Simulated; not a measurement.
# Thickness series of a TaC/MoSe2/TaC junction, part 3 of 4

Wanted: T(E), the conductance and its decay constant for TaC/MoSe2/TaC. Both electrodes are TaC rock salt(111); the barrier is MoSe2 3R layers (two layers in the relaxed core). In the first transport cell, after relaxation, the nearest pair of electrode and barrier is Ta–Se at 2.60 Å, along the normal, at the lower face and Ta–Se at 2.61 Å, along the normal, at the upper one. All share a net of side 3.168 Å, which strains the lower electrode by +0.0 % and the barrier by -4.0 %, against typed lattice constants near PBE's. The first steps treat the bulk electrodes alone.

PBE+D3(BJ) DFT, plane waves, PAW files (the session's first sound run).

So far. Step 3 (Relaxing the interfaces): The largest force component on a free atom ends at 0.039 eV/Å. The work functions of the outer faces are 6.79 and 6.76 eV.

### Step 4. T(E) of the junction

This step: PBE DFT, plane waves, PAW files; ballistic transmission by layer matching between semi-infinite leads.

System of this step: TaC/MoSe2/TaC. The cell holds 36 atoms: 16 Ta, 14 C, 4 Se and 2 Mo. Its edges and angles: a = 3.168 Å, b = 3.168 Å, c = 64.435 Å, α = 90.0°, β = 90.0°, γ = 120.0°. Regions: left electrode, 15 atoms (8 Ta and 7 C); barrier, 6 atoms (4 Se and 2 Mo); right electrode, 15 atoms (8 Ta and 7 C). Vacuum lies along c.

The relaxed core is set between ideal electrode layers (this cell holds 6 atomic planes between the electrodes; where that differs from the relaxed slab, whole periods were copied in or cut out without a new relaxation), which the solver continues as semi-infinite leads. A wide energy window on a coarse mesh (12×12) shows where the Fermi level lies against the barrier's bands; the projected density of states shows how far the metals' states reach in.

Contents of input.yaml:

```yaml
crystal:
  lattice:
    - [3.168, 0.0, 0.0]
    - [-1.584, 2.7435684792, 0.0]
    - [0.0, 0.0, 64.4352419118]
  atoms:
    - { symbol: Ta, position: [0.33333333, 0.66666667, 0.1086362027] }
    - { symbol: C, position: [0.66666667, 0.33333333, 0.1284359748] }
    - { symbol: Ta, position: [0.0, 0.0, 0.1482357469] }
    - { symbol: C, position: [0.33333333, 0.66666667, 0.1680355191] }
    - { symbol: Ta, position: [0.66666667, 0.33333333, 0.1878352912] }
    - { symbol: C, position: [0.0, 0.0, 0.2076350633] }
    - { symbol: Ta, position: [0.33333333, 0.66666667, 0.2274348355] }
    - { symbol: C, position: [0.66666667, 0.33333333, 0.2472346076] }
    - { symbol: Ta, position: [0.0, 0.0, 0.2670343797] }
    - { symbol: C, position: [0.33333333, 0.66666667, 0.2868341518] }
    - { symbol: Ta, position: [0.66666667, 0.33333333, 0.306633924] }
    - { symbol: C, position: [0.0, 0.0, 0.3264336961] }
    - { symbol: Ta, position: [0.33333333, 0.66666667, 0.3462334682] }
    - { symbol: C, position: [0.66666667, 0.33333333, 0.3660332404] }
    - { symbol: Ta, position: [0.0, 0.0, 0.3823971882] }
    - { symbol: Se, position: [0.0, 0.0, 0.4228175089] }
    - { symbol: Mo, position: [0.66666667, 0.33333333, 0.4497335641] }
    - { symbol: Se, position: [0.0, 0.0, 0.4764340545] }
    - { symbol: Se, position: [0.66666667, 0.33333333, 0.5232327113] }
    - { symbol: Mo, position: [0.33333333, 0.66666667, 0.5499273105] }
    - { symbol: Se, position: [0.66666667, 0.33333333, 0.5768198372] }
    - { symbol: Ta, position: [0.66666667, 0.33333333, 0.617346982] }
    - { symbol: C, position: [0.0, 0.0, 0.6339667596] }
    - { symbol: Ta, position: [0.33333333, 0.66666667, 0.6537665318] }
    - { symbol: C, position: [0.66666667, 0.33333333, 0.6735663039] }
    - { symbol: Ta, position: [0.0, 0.0, 0.693366076] }
    - { symbol: C, position: [0.33333333, 0.66666667, 0.7131658482] }
    - { symbol: Ta, position: [0.66666667, 0.33333333, 0.7329656203] }
    - { symbol: C, position: [0.0, 0.0, 0.7527653924] }
    - { symbol: Ta, position: [0.33333333, 0.66666667, 0.7725651645] }
    - { symbol: C, position: [0.66666667, 0.33333333, 0.7923649367] }
    - { symbol: Ta, position: [0.0, 0.0, 0.8121647088] }
    - { symbol: C, position: [0.33333333, 0.66666667, 0.8319644809] }
    - { symbol: Ta, position: [0.66666667, 0.33333333, 0.8517642531] }
    - { symbol: C, position: [0.0, 0.0, 0.8715640252] }
    - { symbol: Ta, position: [0.33333333, 0.66666667, 0.8913637973] }
kpoints:
  mp_grid: { grid: [12, 12, 1] }
scf:
  occupations: { method: fermi_dirac, width: 0.1 }
  max_iter: 150
hamiltonian:
  xc: pbe
output:
  transmission:
    kmesh: [12, 12]
    e_range: [-2, 3]
    de: 0.1
    leads: [[6, 8], [28, 30]]
  dos: { projected: true, e_range: [-6, 5], de: 0.05 }
  write_potential: true
  write_density: true
  volumetric_format: npy
  elf: true
```

Launch:

```
$ dft run input.yaml --threads 4 --pin off --max-ram 10240MiB --backend cpu --events-out ev --progress --plain --runs-dir out
```

Numbers of over 12 decimals in the logs are rounded to 6 here.

The program printed:

```text
[...]
Crystal: 36 atoms, lattice volume = 560.047 Å³
Basis set: ecut = 420 eV, 10871 PW (Γ)
Bands: 214, of which v1, the nominal top of the filled ones, is band 178 counted from 1 (177 counted from 0)
Symmetry: 6 space group operations
[...]
k-points: 19 of 144 (time reversal used)
[...]
SCF iter   1: F=—  HF=-194235.404274 eV  |F-HF|=—  |Δ(HF+E_count)|=         —  Δρ=8.95e-3  dr2=3.15e1  ethr=1.77e-3  ⟨swp⟩=7.4  Hψ=18069  notcnv=0
[...]
SCF iter  12: F=-194235.027792 eV  HF=-194235.027792 eV  |F-HF|=1.85e-8  |Δ(HF+E_count)|=   1.02e-8  Δρ=1.23e-6  dr2=2.83e-8  ethr=2.81e-11  ⟨swp⟩=12.6  Hψ=12037  notcnv=0
SCF 1 converged in 12 iterations: F = -194235.027792 eV  dr2 = 2.83e-8
[...]
transmission: 118 of 1178 steps passed
transmission: 242 of 1178 steps passed
[...]
transmission: 1178 of 1178 steps passed
WARN: The output density's exchange-correlation potential varies sharply where the density is thin. Do not read a vacuum level from v_tot or v_xc, or from such a field of the output density. On a cell that repeats whose density bears no net charge and no dipole along the vacuum's axis use v_es (v_loc + v_h of the components); under efield.dipole_correction with no amplitude use v_es + v_field, which holds any externa [...]
SCF converged after 12 iterations
Free energy (F): -194235.027792 eV
[...]
Internal energy: -194234.647683 eV  (E = F + TS)
E sigma→0 (E₀):  -194234.837738 eV
Entropy (-TS):   -0.380109 eV (-10.559 meV/atom)
Fermi energy:    14.306340 eV
[...]
--- Band table (eV; the first three rows and the last of 19) ---
  k-point 0: bands = [... 174 lower, 13.5675, 13.5675, 13.7112, 13.7126, 13.9808, 13.9808, 13.9860, 13.9860, ... 32 higher]
  k-point 1: bands = [... 174 lower, 13.7228, 13.7289, 13.7397, 13.7462, 13.9371, 13.9416, 14.2872, 14.2935, ... 32 higher]
  k-point 2: bands = [... 174 lower, 13.6271, 13.6369, 13.8264, 13.8288, 14.1677, 14.1704, 14.1787, 14.1803, ... 32 higher]
  k-point 18: bands = [... 174 lower, 14.9077, 14.9226, 14.9961, 15.0063, 15.0546, 15.0749, 15.2763, 15.2787, ... 32 higher]
--- Transmission ---
  basis      : 85 plane waves across, 62 finite elements along
  points     : 19, standing for a mesh of 12 x 12
  energies   : 51 from -2.000000 to 3.000000 eV about the Fermi level, 0.100000 eV apart; the leads are filled to 0.000000 eV, and channels, transmission and decay are at 0.000000 eV
  crystal 0  : Ta1C1, at the sites [6, 8], period 2.5516 Å, over 17.86 Å; its Hamiltonian steps by up to 42.6 meV: too much for a lead, lay more layers or, if its atoms are ordered, name the step of that order
    offset         : up to 0.0000 Å between an atom of the period and one for which it stands
    channels       : 1.208333e0 a spin
    conductance    : none, the energies end too early or step too widely for 300 K: set another output.transmission.e_range or a lower de, or, where they end at an eighth of basis.ecutwfc, a higher one
    slowest decay  : 0.2610 /Å at (0.3333, 0.3333)
[...]
channels       : 1.208333e0 a spin
[...]
slowest decay  : 0.2615 /Å at (0.3333, 0.3333)
  junction   : crystal 0 to crystal 1, 17.10 to 47.12 Å
    transmission   : 5.071552e-2 a spin
[...]
```

It took 4.4 min on 4 threads of Arm Neoverse V1, shared host; peak memory 4.1 GiB.

Numbers from this step:

| Item | Value |
| --- | --- |
| free energy | -194235.0278 eV |
| Fermi energy | 14.31 eV |
| level to which the leads are filled | 0 eV from the Fermi level |
| transmission at the Fermi level (a spin, zone mean) | 0.05072 |
| channels of the lower lead | 1.208 |
| channels of the upper lead | 1.208 |
| potential step in the lower lead | 42.6 meV |
| potential step in the upper lead | 82.2 meV |

One spin. Transmission, zone mean against energy, zero at the Fermi level:

energy (eV), transmission, zone mean and a bar:
```
    -2.00      0.000 
    -1.80      0.000 
    -1.70      0.001 
    -1.50      0.001 
    -1.30      0.005 
    -1.10      0.001 
    -1.00      0.043 ###
    -0.80      0.003 
    -0.60      0.009 #
    -0.40      0.026 ##
    -0.30      0.006 
    -0.10      0.012 #
     0.00      0.051 ###
     0.10      0.125 ########
     0.20      0.092 ######
     0.40      0.135 #########
     0.60      0.177 ############
     0.80      0.222 ###############
     0.90      0.363 ########################
     1.10      0.353 ########################
     1.30      0.310 #####################
     1.40      0.325 ######################
     1.60      0.362 ########################
     1.70      0.447 ##############################
     1.80      0.405 ###########################
     2.00      0.257 #################
     2.10      0.206 ##############
     2.20      0.273 ##################
     2.30      0.180 ############
     2.50      0.285 ###################
     2.70      0.316 #####################
     2.80      0.335 ######################
     3.00      0.263 ##################
```

One spin. Open channels, zone mean against energy, zero at the Fermi level:

```csv
energy (eV),lower lead,upper lead
-2.00,0.375,0.375
-1.80,0.479,0.479
-1.50,0.583,0.583
-1.30,0.861,0.861
-1.00,0.979,0.979
-0.80,0.965,0.965
-0.60,1.13,1.13
-0.30,1.25,1.25
-0.10,1.21,1.21
0.00,1.21,1.21
0.10,1.38,1.38
0.40,1.33,1.33
0.60,1.5,1.5
0.90,1.68,1.68
1.10,1.89,1.89
1.30,1.97,1.97
1.60,1.76,1.81
1.80,1.89,1.89
2.00,2.18,2.18
2.30,2.39,2.39
2.50,2.43,2.43
2.80,2.31,2.33
3.00,2.15,2.10
```

Transmission over k1 and k2. At 0.0000 eV from the Fermi level; zeros and values more than six decades under the largest are shown at that floor.

log10 of the mean of each cell; the least values stand at a floor. Values, 12 rows by 12 columns:
```
-5.1 -4.6 -4.3 -0.6 -0.6 -4.3 -4.6 -5.1 -4.6 -3.9 -3.9 -4.6
-4.0 -4.3 -4.4 -2.4 -1.2 -2.4 -4.4 -4.3 -4.0 -3.9 -6.5 -3.9
-2.2 -0.6 -2.4 -3.6 -0.5 -0.5 -3.6 -2.4 -0.6 -2.2 -3.9 -3.9
-4.0 -0.6 -1.2 -0.5 -3.9 -4.8 -3.9 -0.5 -1.2 -0.6 -4.0 -4.6
-5.1 -4.3 -2.4 -0.5 -4.8 -6.5 -6.5 -4.8 -0.5 -2.4 -4.3 -5.1
-5.9 -4.6 -4.4 -3.6 -3.9 -6.5 -6.5 -6.5 -3.9 -3.6 -4.4 -4.6
-5.1 -5.1 -4.3 -2.4 -0.5 -4.8 -6.5 -6.5 -4.8 -0.5 -2.4 -4.3
-4.0 -4.6 -4.0 -0.6 -1.2 -0.5 -3.9 -4.8 -3.9 -0.5 -1.2 -0.6
-2.2 -3.9 -3.9 -2.2 -0.6 -2.4 -3.6 -0.5 -0.5 -3.6 -2.4 -0.6
-4.0 -3.9 -6.5 -3.9 -4.0 -4.3 -4.4 -2.4 -1.2 -2.4 -4.4 -4.3
-5.1 -4.6 -3.9 -3.9 -4.6 -5.1 -4.6 -4.3 -0.6 -0.6 -4.3 -4.6
-5.9 -5.1 -4.0 -2.2 -4.0 -5.1 -5.9 -5.1 -4.0 -2.2 -4.0 -5.1
```
Columns: k1 (b1) from -0.5 to 0.417; rows upwards: k2 (b2) from -0.5 to 0.417.

Open channels of the lower lead over k1 and k2. At 0.0000 eV from the Fermi level.

Ten even steps from '_' (0.00) to '@' (3.00):
```
------****--------------
--------------------__--
****------------****----
--**----**--**----**----
----------****----------
--------****@@****------
------------****--------
------**----**--**----**
**----****------------**
----__------------------
----------------****----
------**----------**----
```
Columns: k1 (b1) from -0.5 to 0.417; rows upwards: k2 (b2) from -0.5 to 0.417.

Projected DOS an atom over height of the atomic layer and energy from the Fermi level. Layers: Ta C Ta C Ta C Ta C Ta C Ta C Ta C Ta Se Mo Se Se Mo Se Ta C Ta C Ta C Ta C Ta C Ta C Ta C Ta; projections on atoms miss part of the total, and the computed bands can run out at the top of the range; a column is the mean of 3 neighbouring layers, the last of those left over.

Ten even steps from '_' (0.07 states/eV) to '@' (1.60 states/eV), each cell a mean:
```
**::==::::**##--::==::**
==..--::::####::..--..==
--..::..::++++::::::::--
::..::..::::::....::..::
::..::::........::::..::
::........____........::
==..::..::____::..::..==
--__..__==____--__..__--
==__..__--....--__..__==
..______..++++::______::
........::----..........
__________====__________
__________++++__________
__________==--__________
........__====__........
--::::::..++++..::::::--
++::::----====----::::++
++==++++**----**++====++
##@@@@@@@@==--@@@@@@@@##
--@@@@%%++==++++@@@@@@--
--::::::::--::::::::::--
........::::--::........
```
Columns: height of the atomic layer (Å) from 8.28 to 56.2 (not evenly spaced); rows upwards: energy from the Fermi level (eV) from -6 to 2.1.

At the Fermi level the transmission is 0.051, as a zone mean for one spin on this coarse mesh. At the Fermi level the layers of this cell's barrier hold from 0.048 to 0.23 states an eV and atom. In the worse lead the potential repeats within 82 meV, which the program flags as too much for a lead, so G carries that doubt.

### Step 5. Conductance on a fine mesh, 36 atoms

The conductance needs T(E) within ten thermal energies of the Fermi level, on steps under 1.5 kT, and a finer mesh (30×30), since the current can rest on few wavevectors.

Edit input.yaml of step 4 so:

```diff
@@ -51,10 +51,5 @@
   transmission:
-    kmesh: [12, 12]
-    e_range: [-2, 3]
-    de: 0.1
+    kmesh: [30, 30]
+    e_range: [-0.26, 0.27]
+    de: 0.0375
     leads: [[6, 8], [28, 30]]
-  dos: { projected: true, e_range: [-6, 5], de: 0.05 }
-  write_potential: true
-  write_density: true
-  volumetric_format: npy
-  elf: true
```

The program printed:

```text
[...]
Crystal: 36 atoms, lattice volume = 560.047 Å³
Basis set: ecut = 420 eV, 10871 PW (Γ)
Bands: 214, of which v1, the nominal top of the filled ones, is band 178 counted from 1 (177 counted from 0)
Symmetry: 6 space group operations
[...]
k-points: 19 of 144 (time reversal used)
[...]
SCF iter   1: F=—  HF=-194235.404274 eV  |F-HF|=—  |Δ(HF+E_count)|=         —  Δρ=8.95e-3  dr2=3.15e1  ethr=1.77e-3  ⟨swp⟩=7.4  Hψ=18069  notcnv=0
[...]
SCF iter  12: F=-194235.027792 eV  HF=-194235.027792 eV  |F-HF|=1.85e-8  |Δ(HF+E_count)|=   1.02e-8  Δρ=1.23e-6  dr2=2.83e-8  ethr=2.81e-11  ⟨swp⟩=12.6  Hψ=12037  notcnv=0
SCF 1 converged in 12 iterations: F = -194235.027792 eV  dr2 = 2.83e-8
[...]
transmission: 503 of 5005 steps passed
transmission: 1002 of 5005 steps passed
[...]
transmission: 5005 of 5005 steps passed
SCF converged after 12 iterations
Free energy (F): -194235.027792 eV
[...]
Internal energy: -194234.647683 eV  (E = F + TS)
E sigma→0 (E₀):  -194234.837738 eV
Entropy (-TS):   -0.380109 eV (-10.559 meV/atom)
Fermi energy:    14.306340 eV
[...]
--- Band table (eV; the first three rows and the last of 19) ---
  k-point 0: bands = [... 174 lower, 13.5675, 13.5675, 13.7112, 13.7126, 13.9808, 13.9808, 13.9860, 13.9860, ... 32 higher]
  k-point 1: bands = [... 174 lower, 13.7228, 13.7289, 13.7397, 13.7462, 13.9371, 13.9416, 14.2872, 14.2935, ... 32 higher]
  k-point 2: bands = [... 174 lower, 13.6271, 13.6369, 13.8264, 13.8288, 14.1677, 14.1704, 14.1787, 14.1803, ... 32 higher]
  k-point 18: bands = [... 174 lower, 14.9077, 14.9226, 14.9961, 15.0063, 15.0546, 15.0749, 15.2763, 15.2787, ... 32 higher]
--- Transmission ---
  basis      : 85 plane waves across, 55 finite elements along
  points     : 91, standing for a mesh of 30 x 30
  filling    : by the input's occupations and mesh, since the crystals that have channels conduct as metals do. If one of these is a semiconductor, that mesh has misplaced its level
[...]
filled         : 21.4 meV under the level at which it is neutral
    channels       : 1.280000e0 a spin
    conductance    : 1.1308e15 S/m² at 300 K; may be off by some 0.0 % by where its bands' edges are placed, 3.6 % from the k-mesh, 1.0 % from the distance to neutral
    slowest decay  : 0.0553 /Å at (0.3333, 0.3000)
[...]
filled         : 23.1 meV under the level at which it is neutral
    channels       : 1.280000e0 a spin
[...]
slowest decay  : 0.0574 /Å at (0.3333, 0.3000)
  junction   : crystal 0 to crystal 1, 17.10 to 47.12 Å
    transmission   : 4.589168e-2 a spin
    conductance    : 3.8704e13 S/m² at 300 K (2.3241e13 on every other point, 3.9062e13 on every other energy)
    error estimate : 0.9 % from the energy spacing and 0.0 % from band edges of the leads and from resonances (wavevectors taken as independent; lower de), 32.4 % from the k-mesh, 121.5 % from the steps of its leads' Hamiltonians or their offsets (lay more layers), 13.5 % from the distance to neutral
    resistance     : 2.4952e-2 Ω µm² beyond half of each lead's own
```

The job ended after 4.8 min (4 threads; peak memory 3.5 GiB; 18 min of CPU time).

This step gave:

```
transmission at the Fermi level (a spin, zone mean) : 0.04589
channels of the lower lead                          : 1.28
channels of the upper lead                          : 1.28
ballistic conductance of the lower lead             : 1.13e15 S/m²
ballistic conductance of the upper lead             : 1.13e15 S/m²
junction conductance                                : 3.87e13 S/m²
error estimates by source, in the log's order       : 0.9, 0, 32.4, 121.5, 13.5 %
resistance-area product beyond the leads            : 0.02495 Ω um²
```

One spin. Table of transmission, zone mean by energy, zero at the Fermi level:

```csv
energy (eV),"transmission, zone mean"
-0.260,0.00700
-0.223,0.00899
-0.185,0.0118
-0.147,0.0143
-0.110,0.0178
-0.072,0.0245
-0.035,0.0333
0.003,0.0459
0.040,0.0549
0.077,0.0597
0.115,0.0750
0.152,0.0910
0.190,0.106
0.228,0.103
0.265,0.111
```

One spin. Open channels, zone mean against energy, zero at the Fermi level:

```csv
energy (eV),lower lead,upper lead
-0.260,1.19,1.19
-0.223,1.22,1.22
-0.185,1.25,1.25
-0.147,1.25,1.25
-0.110,1.23,1.24
-0.072,1.23,1.23
-0.035,1.25,1.25
0.003,1.28,1.28
0.040,1.29,1.29
0.077,1.31,1.31
0.115,1.35,1.35
0.152,1.35,1.35
0.190,1.38,1.38
0.228,1.35,1.35
0.265,1.37,1.37
```

Transmission over k1 and k2. At 0.0025 eV from the Fermi level; zeros and values more than six decades under the largest are shown at that floor.

log10 of the mean of each cell; the least values stand at a floor. Values, 12 rows by 16 columns:
```
-5.0 -4.8 -4.6 -1.9 -0.7 -0.8 -2.5 -4.8 -4.8 -5.0 -5.0 -4.1 -3.3 -3.8 -5.1 -5.0
-4.4 -4.5 -4.6 -2.6 -0.7 -0.6 -1.1 -3.6 -4.6 -4.6 -4.4 -4.3 -4.3 -5.0 -4.5 -4.3
-1.8 -1.0 -1.3 -2.2 -2.3 -1.0 -0.7 -1.7 -3.7 -2.0 -1.1 -1.2 -2.2 -4.0 -4.4 -3.2
-1.9 -0.5 -0.5 -1.3 -1.2 -1.4 -0.8 -1.7 -2.9 -1.1 -0.8 -0.4 -1.0 -3.6 -5.0 -4.2
-4.7 -2.2 -1.1 -1.3 -0.4 -2.7 -4.8 -5.0 -4.3 -0.9 -0.6 -1.1 -1.3 -3.6 -5.3 -5.0
-5.0 -4.7 -3.9 -2.7 -1.7 -3.0 -4.9 -6.1 -6.1 -5.1 -1.9 -2.0 -2.9 -4.1 -4.8 -4.9
-5.1 -4.9 -4.7 -3.3 -1.8 -1.1 -1.2 -5.0 -6.1 -6.0 -4.4 -1.2 -1.0 -1.9 -3.4 -4.8
-4.6 -4.9 -4.5 -1.9 -0.7 -0.9 -0.5 -1.4 -4.1 -4.6 -4.0 -0.8 -0.6 -1.1 -0.7 -1.8
-2.7 -4.0 -4.3 -2.4 -0.8 -0.5 -1.1 -2.3 -2.9 -0.7 -0.6 -1.6 -2.5 -1.1 -0.5 -0.8
-3.1 -3.7 -4.8 -3.7 -2.7 -1.9 -2.5 -3.7 -3.8 -1.4 -1.2 -1.4 -1.9 -3.5 -2.3 -2.0
-5.3 -5.0 -4.6 -4.1 -4.3 -5.1 -5.2 -4.9 -4.7 -3.1 -0.7 -0.4 -1.0 -3.7 -4.9 -5.0
-5.2 -5.0 -4.4 -3.0 -2.7 -4.0 -5.1 -5.1 -4.9 -4.9 -2.3 -1.1 -1.4 -3.5 -5.2 -4.9
```
Columns: k1 (b1) from -0.5 to 0.467; rows upwards: k2 (b2) from -0.5 to 0.467.

G = 3.9e13 S/m² (1/G = 0.0258 Ω µm²). The largest error estimate is 122 %, from the leads' potential steps. In the worse lead the potential repeats within 82 meV, which the program flags as too much for a lead, so G carries that doubt. By hand, Landauer's formula with T at one energy: G = (e²/h) ΣT / A = 3.874e-5 S × 0.0918 / 8.692 Å² = 4.1e13 S/m², with T summed over both spins. The printed value averages T over the Fermi window and is 0.95 times this.

(Continued in part 4 of 4.)

[Logs are printed without paths, hosts, clocks, repeated set-up lines and the standing remarks that a program may print on its own settings, such as how far it seeks lower states.]

[Hosts, paths, dates, database ids (printed as entryN), source tags and the programs' standing remarks are cut or masked in the printed files.]
